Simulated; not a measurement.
Records of electronic-structure calculations.

```cif
data_nb
_symmetry_space_group_name_H-M 'P 1'
_symmetry_Int_Tables_number 1
_cell_length_a 13.8220
_cell_length_b 13.5570
_cell_length_c 2.7029
_cell_angle_alpha 90.000
_cell_angle_beta 90.000
_cell_angle_gamma 90.000
_cell_volume 506.49
loop_
_atom_site_label
_atom_site_type_symbol
_atom_site_fract_x
_atom_site_fract_y
_atom_site_fract_z
_atom_site_occupancy
Nb1 Nb 0.41754 0.45217 0.98279 1
Nb2 Nb 0.58187 0.73979 0.02691 1
Nb3 Nb 0.25736 0.35914 0.29179 1
Nb4 Nb 0.41288 0.65534 0.33303 1
Nb5 Nb 0.58709 0.34462 0.33364 1
Nb6 Nb 0.74261 0.64083 0.37487 1
Nb7 Nb 0.25548 0.55071 0.64054 1
Nb8 Nb 0.41810 0.26018 0.63976 1
Nb9 Nb 0.58242 0.54779 0.68388 1
Nb10 Nb 0.74449 0.44926 0.02612 1
_calc_subject 'Nb wire along [111], 10 atoms a period: bands along the axis'
_calc_method 'DFT PBE, plane waves, PAW; relaxation of a wire's period; PAW set soft_1 (and 1 further level or step)'
_calc_program 'unnamed code'
_calc_settings_of_one_run 'cutoff 420 eV, 1×1×28 k-mesh, Fermi-Dirac occupations, smearing width 0.05 eV, PAW set soft 1'
_calc_cost '2 runs, 3.9 min in all on 4 threads of Arm Neoverse N1, shared host (the runs of this entry)'
_calc_notes 'Values taken over the cell’s volume include its vacuum.'
_calc_cell_length_pbe '2.703 Å'
_calc_ballistic_conductance_by_band_crossings_a_lower_bound_pbe '8 G₀'
```

[Logs are printed without paths, hosts, clocks, repeated set-up lines and the standing remarks that a program may print on its own settings, such as how far it seeks lower states.]

[Hosts, paths, dates, database ids (printed as entryN), source tags and the programs' standing remarks are cut or masked in the printed files.]
